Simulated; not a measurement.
**(PbS)1(PbSe)2 [001] superlattice, started as rocksalt type: from the cell to its phonons**

It takes space group I4/mmm (No. 139, tetragonal). Conventional cell: a = 4.229 Å, b = 4.229 Å, c = 17.924 Å, α = 90.00°, β = 90.00°, γ = 90.00°. Pb has 4 S at 2.99 Å and 2 Se at 3.00 Å nearest. Nearest to Pb lie 1 S at 2.92 Å and 5 Se at 2.99 to 3.04 Å. Nearest to S lie 6 Pb at 2.92 to 2.99 Å. Nearest to Se lie 6 Pb at 2.99 to 3.04 Å. Farther neighbours and most contacts between anions are not listed.

| Quantity | Value |
| --- | --- |
| method | DFT LDA, scalar-relativistic, plane waves, PAW |
| program | unnamed code |
| settings of one run | cutoff 420 eV, 8×8×8 k-mesh, Gaussian occupations, smearing width 0.1 eV |
| cost | 4 runs, 3.1 min in all on 8 threads of Intel Xeon Platinum 8375C at 2.90GHz (Ice Lake), shared host (the runs of this entry) |
| notes | The structure was built from a prototype and need not be the compound’s stable phase. The program’s warnings: symmetry narrowed by fft grid. With no gap, or one that is small against the smearing, the frequencies hang on the k mesh and the smearing, most of all near Kohn anomalies. A semilocal functional can close a gap that the real compound would have, so the metallic treatment may be an artefact of the level. Spin-orbit coupling is left out, which can matter for the heavy elements here. The starting cell was built on a prototype and not taken from a measurement, so the phase need not exist. These are harmonic frequencies at zero temperature: anharmonic shifts, linewidths and thermal expansion are left out. |
| space group after relaxation (within 0.01 Å) | I4/mmm |
| volume per atom | 26.7 Å³ |
| gap on the k-mesh | 0.0271 eV |
| highest optical mode at the zone centre (no LO-TO term) | 174 cm⁻¹ |
| lowest optical zone-centre mode | 22.5 cm⁻¹ |
| imaginary modes at Γ (the only wavevector solved) | none |

The structure is stable against zone-centre distortions, since no mode there is imaginary; other wavevectors were not solved, so zone-boundary instabilities are untested. The optical modes at Γ span 22 to 174 cm⁻¹.

[Hosts, paths, dates, database ids (printed as entryN), source tags and the programs' standing remarks are cut or masked in the printed files.]
